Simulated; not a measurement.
## Residual resistivity of an alloy: Os(0001) with 2 layers of random Os-V, 2x2

Aim: the residual resistivity of a random alloy, from Os(0001) with 2 layers of random Os-V, 2x2 and longer regions.

Method: plane-wave DFT, PBE, PAW files; ballistic transport by layer matching (Landauer), zero bias; PAW set soft_1.

This is a report of a sequence of runs, with most program output left out.

### Step 1. The structure

The cell holds 48 atoms: 46 Os and 2 V. Cell: a = 5.468 Å, b = 5.468 Å, c = 25.918 Å, α = 90.0°, β = 90.0°, γ = 120.0°. It derives from Os. Regions: lead, 40 atoms (40 Os); scattering region, 8 atoms (6 Os and 2 V). The structure is stacked along c, and the current runs across the ab planes.

### Step 2. With 2 alloy layers

In 2 layers a share of 0.25 of the sites is given to V at random. The layers about the cell's end stay perfect and serve as the lead. Energies from -0.05 to 0.05 eV in steps of 0.05 eV are too few for the program's thermal sum, so it prints no conductance; for a metal the transmission near the Fermi level serves, at a fraction of the cost.

Contents of input.yaml:

```yaml
crystal:
  lattice:
    - [5.4682, 0.0, 0.0]
    - [-2.7341, 4.735600113, 0.0]
    - [0.0, 0.0, 25.9182]
  atoms:
    - { symbol: Os, position: [0.1666666667, 0.3333333333, 0.0416666667] }
    - { symbol: Os, position: [0.1666666667, 0.8333333333, 0.0416666667] }
    - { symbol: Os, position: [0.6666666667, 0.3333333333, 0.0416666667] }
    - { symbol: Os, position: [0.6666666667, 0.8333333333, 0.0416666667] }
    - { symbol: Os, position: [0.3333333333, 0.1666666667, 0.125] }
    - { symbol: Os, position: [0.3333333333, 0.6666666667, 0.125] }
    - { symbol: Os, position: [0.8333333333, 0.1666666667, 0.125] }
    - { symbol: Os, position: [0.8333333333, 0.6666666667, 0.125] }
[... 36 atom lines left out ...]
    - { symbol: Os, position: [0.3333333333, 0.1666666667, 0.9583333333] }
    - { symbol: Os, position: [0.3333333333, 0.6666666667, 0.9583333333] }
    - { symbol: Os, position: [0.8333333333, 0.1666666667, 0.9583333333] }
    - { symbol: Os, position: [0.8333333333, 0.6666666667, 0.9583333333] }
kpoints:
  mp_grid: { grid: [5, 5, 1] }
hamiltonian:
  xc: pbe
  pseudopotentials: { kind: paw, paw: { folder: soft_1 } }
scf:
  occupations: { method: fermi_dirac, width: 0.1 }
output:
  transmission:
    leads: [[0, 8]]
    kmesh: [10, 10]
    e_range: [-0.05, 0.05]
    de: 0.05
  write_potential: true
  write_density: true
  volumetric_format: npy
```

Started as:

```sh
dft run input.yaml --threads 4 --pin off --max-ram 15360MiB --backend cpu --events-out ev --progress --plain --runs-dir out
```

Run time: 7.2 min. Hardware: 4 threads of Arm Neoverse V2, shared host; peak memory 6.1 GiB.

This run has no spin polarisation, although V can carry a moment.

This step gave:

```yaml
free_energy: -529577.9319 eV
energy_at_zero_smearing: -529577.3484 eV
fermi_energy: 25.59 eV
cell_area: 25.90 Å²
transmission_per_spin_nearest_the_fermi_level: 3.169
open_channels_per_spin_nearest_the_fermi_level: 4.55
step_of_the_lead_s_potential: 14.1 meV
```

Per spin. Table of transmission, zone mean by energy, zero at the Fermi level:

| energy (eV) | transmission, zone mean |
| --- | --- |
| -0.0500 | 3.18 |
| 0.0000 | 3.17 |
| 0.0500 | 3.20 |

Per spin. Table of open channels, zone mean, lead by energy, zero at the Fermi level:

| energy (eV) | open channels, zone mean, lead |
| --- | --- |
| -0.0500 | 4.5 |
| 0.0000 | 4.55 |
| 0.0500 | 4.55 |

Transmission over k1 and k2. At 0.0000 eV from the Fermi level.

Values, 10 rows by 10 columns:
```
2.01 2.66 3.38 3.17 3.38 2.66 2.01 1.79 1.11 1.79
1.26 3.55 3.85 3.62 3.62 3.85 3.55 1.26 1.46 1.46
1.83 3.72 4.17 3.73 4.05 3.73 4.17 3.72 1.83 1.57
2.74 4.23 4.43 3.77 5.08 5.08 3.77 4.43 4.23 2.74
4.14 3.63 4.60 4.39 4.53 9.35 4.53 4.39 4.60 3.63
2.74 2.74 4.23 4.43 3.77 5.08 5.08 3.77 4.43 4.23
1.83 1.57 1.83 3.72 4.17 3.73 4.05 3.73 4.17 3.72
1.26 1.46 1.46 1.26 3.55 3.85 3.62 3.62 3.85 3.55
2.01 1.79 1.11 1.79 2.01 2.66 3.38 3.17 3.38 2.66
3.88 1.90 1.21 1.21 1.90 3.88 1.90 1.21 1.21 1.90
```
Columns: k1 (b1) from -0.5 to 0.4; rows upwards: k2 (b2) from -0.5 to 0.4.

Open channels over k1 and k2. At 0.0000 eV from the Fermi level.

Ten even steps from '_' (2.0) to '@' (11.0):
```
::----------::..__..
..------------..____
..--------------....
::------++++------::
==------++@@++------
::::------++++------
......--------------
..____..------------
::..__..::----------
==::....::==::....::
```
Columns: k1 (b1) from -0.5 to 0.4; rows upwards: k2 (b2) from -0.5 to 0.4.

Over the solved energies the transmission per spin lies between 3.17 and 3.20, out of 4.53 channels of the lead on average (up to 4.55).

### Step 3. With 6 alloy layers

In 6 layers a share of 0.25 of the sites is given to V at random. A fresh draw is used; the growth of the resistance with length is what counts.

System of this step: Os(0001) with 6 layers of random Os-V, 2x2. The cell holds 64 atoms: 58 Os and 6 V. Its edges and angles: a = 5.468 Å, b = 5.468 Å, c = 34.558 Å, α = 90.0°, β = 90.0°, γ = 120.0°. It derives from Os. Regions: lead, 40 atoms (40 Os); scattering region, 24 atoms (18 Os and 6 V). The structure is stacked along c, and the current runs across the ab planes.

Contents of input.yaml:

```yaml
crystal:
  lattice:
    - [5.4682, 0.0, 0.0]
    - [-2.7341, 4.735600113, 0.0]
    - [0.0, 0.0, 34.5576]
  atoms:
    - { symbol: Os, position: [0.1666666667, 0.3333333333, 0.03125] }
    - { symbol: Os, position: [0.1666666667, 0.8333333333, 0.03125] }
    - { symbol: Os, position: [0.6666666667, 0.3333333333, 0.03125] }
    - { symbol: Os, position: [0.6666666667, 0.8333333333, 0.03125] }
    - { symbol: Os, position: [0.3333333333, 0.1666666667, 0.09375] }
    - { symbol: Os, position: [0.3333333333, 0.6666666667, 0.09375] }
    - { symbol: Os, position: [0.8333333333, 0.1666666667, 0.09375] }
    - { symbol: Os, position: [0.8333333333, 0.6666666667, 0.09375] }
[... 52 atom lines left out ...]
    - { symbol: Os, position: [0.3333333333, 0.1666666667, 0.96875] }
    - { symbol: Os, position: [0.3333333333, 0.6666666667, 0.96875] }
    - { symbol: Os, position: [0.8333333333, 0.1666666667, 0.96875] }
    - { symbol: Os, position: [0.8333333333, 0.6666666667, 0.96875] }
kpoints:
  mp_grid: { grid: [5, 5, 1] }
hamiltonian:
  xc: pbe
  pseudopotentials: { kind: paw, paw: { folder: soft_1 } }
scf:
  occupations: { method: fermi_dirac, width: 0.1 }
output:
  transmission:
    leads: [[0, 8]]
    kmesh: [10, 10]
    e_range: [-0.05, 0.05]
    de: 0.05
  write_potential: true
  write_density: true
  volumetric_format: npy
```

Run time: 12 min. Hardware: 4 threads; peak memory 9.2 GiB.

Numbers from this step:

```yaml
free_energy: -677859.8353 eV
energy_at_zero_smearing: -677859.0396 eV
fermi_energy: 25.04 eV
transmission_per_spin_nearest_the_fermi_level: 2.052
open_channels_per_spin_nearest_the_fermi_level: 4.51
step_of_the_lead_s_potential: 14.4 meV
```

Per spin. Table of transmission, zone mean by energy, zero at the Fermi level:

| energy (eV) | transmission, zone mean |
| --- | --- |
| -0.0500 | 2.00 |
| 0.0000 | 2.05 |
| 0.0500 | 2.25 |

Over the solved energies the transmission per spin lies between 2.00 and 2.25, out of 4.52 channels of the lead on average (up to 4.55).

### Step 4. With 10 alloy layers

In 10 layers a share of 0.25 of the sites is given to V at random. A fresh draw is used; the growth of the resistance with length is what counts.

System of this step: Os(0001) with 10 layers of random Os-V, 2x2. The cell holds 80 atoms: 70 Os and 10 V. Its edges and angles: a = 5.468 Å, b = 5.468 Å, c = 43.197 Å, α = 90.0°, β = 90.0°, γ = 120.0°. It derives from Os. Regions: lead, 40 atoms (40 Os); scattering region, 40 atoms (30 Os and 10 V). The structure is stacked along c, and the current runs across the ab planes.

Contents of input.yaml:

```yaml
crystal:
  lattice:
    - [5.4682, 0.0, 0.0]
    - [-2.7341, 4.735600113, 0.0]
    - [0.0, 0.0, 43.197]
  atoms:
    - { symbol: Os, position: [0.1666666667, 0.3333333333, 0.025] }
    - { symbol: Os, position: [0.1666666667, 0.8333333333, 0.025] }
    - { symbol: Os, position: [0.6666666667, 0.3333333333, 0.025] }
    - { symbol: Os, position: [0.6666666667, 0.8333333333, 0.025] }
    - { symbol: Os, position: [0.3333333333, 0.1666666667, 0.075] }
    - { symbol: Os, position: [0.3333333333, 0.6666666667, 0.075] }
    - { symbol: Os, position: [0.8333333333, 0.1666666667, 0.075] }
    - { symbol: Os, position: [0.8333333333, 0.6666666667, 0.075] }
[... 68 atom lines left out ...]
    - { symbol: Os, position: [0.3333333333, 0.1666666667, 0.975] }
    - { symbol: Os, position: [0.3333333333, 0.6666666667, 0.975] }
    - { symbol: Os, position: [0.8333333333, 0.1666666667, 0.975] }
    - { symbol: Os, position: [0.8333333333, 0.6666666667, 0.975] }
kpoints:
  mp_grid: { grid: [5, 5, 1] }
hamiltonian:
  xc: pbe
  pseudopotentials: { kind: paw, paw: { folder: soft_1 } }
scf:
  occupations: { method: fermi_dirac, width: 0.1 }
output:
  transmission:
    leads: [[0, 8]]
    kmesh: [10, 10]
    e_range: [-0.05, 0.05]
    de: 0.05
  write_potential: true
  write_density: true
  volumetric_format: npy
```

Wall time 27 min (4 threads); peak memory 8.6 GiB; 1.7 h of CPU time.

Numbers from this step:

- free energy: -826142.7594 eV
- energy at zero smearing: -826141.7268 eV
- Fermi energy: 24.67 eV
- transmission per spin nearest the Fermi level: 1.674
- open channels per spin nearest the Fermi level: 4.55

Per spin. Table of transmission, zone mean by energy, zero at the Fermi level:

| energy (eV) | transmission, zone mean |
| --- | --- |
| -0.0500 | 1.69 |
| 0.0000 | 1.67 |
| 0.0500 | 1.69 |

Over the solved energies the transmission per spin lies between 1.67 and 1.69, out of 4.53 channels of the lead on average (up to 4.55).

### Step 5. Resistance against length

This step: plane-wave DFT, PBE, PAW files; ballistic transport by layer matching (Landauer), zero bias; residual resistivity from the slope of the area resistance, atoms on the host's lattice; PAW set soft_1.

Numbers from this step:

```yaml
resistivity: 54.02 µΩ cm
intercept: 0.1036 fΩ m²
scatter_about_the_fit: 0.03300 fΩ m²
```

Resistance, by row:

| run | length (Å) | T | channels N | RA (fΩ m²) |
| --- | --- | --- | --- | --- |
| n2 | 4.32 | 3.18 | 4.533 | 0.3136 |
| n6 | 12.96 | 2.102 | 4.52 | 0.8504 |
| n10 | 21.6 | 1.684 | 4.533 | 1.247 |

The area resistance by length of the alloy:

| length of the alloy (Å) | area resistance (fΩ m²) |
| --- | --- |
| 4.32 | 0.314 |
| 12.96 | 0.850 |
| 21.60 | 1.25 |

The area resistance goes from 0.31 to 1.2 fΩ m² between 4.3 and 21.6 Å, a slope of 54 µΩ cm.

By hand from the end points: (1.247 − 0.3136) fΩ m² / (21.60 − 4.32) Å = 54 µΩ cm, since 1 fΩ m² per Å is 1000 µΩ cm.

### Step 6. Results

| Property | Result |
| --- | --- |
| resistivity from the slope | 54.0 µΩ cm |
| area resistance over 4.32 Å | 0.314 fΩ m² |
| area resistance over 13.0 Å | 0.850 fΩ m² |
| area resistance over 21.6 Å | 1.25 fΩ m² |

The slope gives 54 µΩ cm. The points scatter by 0.033 fΩ m² about the line, with one random draw a length in a 2x2 cell, so the slope is a rough value. Read with a model of isotropic scattering on a spherical Fermi surface and the lead's 1.4×10¹⁵ S/m², this slope means a mean free path near 10 Å; over these lengths the model's slope is within 3 % of its bulk resistivity. The draw over the shortest length came out nearly ordered, with 8 symmetry operations, so that point is a poor sample of a random alloy. The atoms sit on the host's lattice, so scattering by size misfit is left out. Spin-orbit coupling is left out, which matters for Os.

[Logs are printed without paths, hosts, clocks, repeated set-up lines and the standing remarks that a program may print on its own settings, such as how far it seeks lower states.]

[Hosts, paths, dates, database ids (printed as entryN), source tags and the programs' standing remarks are cut or masked in the printed files.]
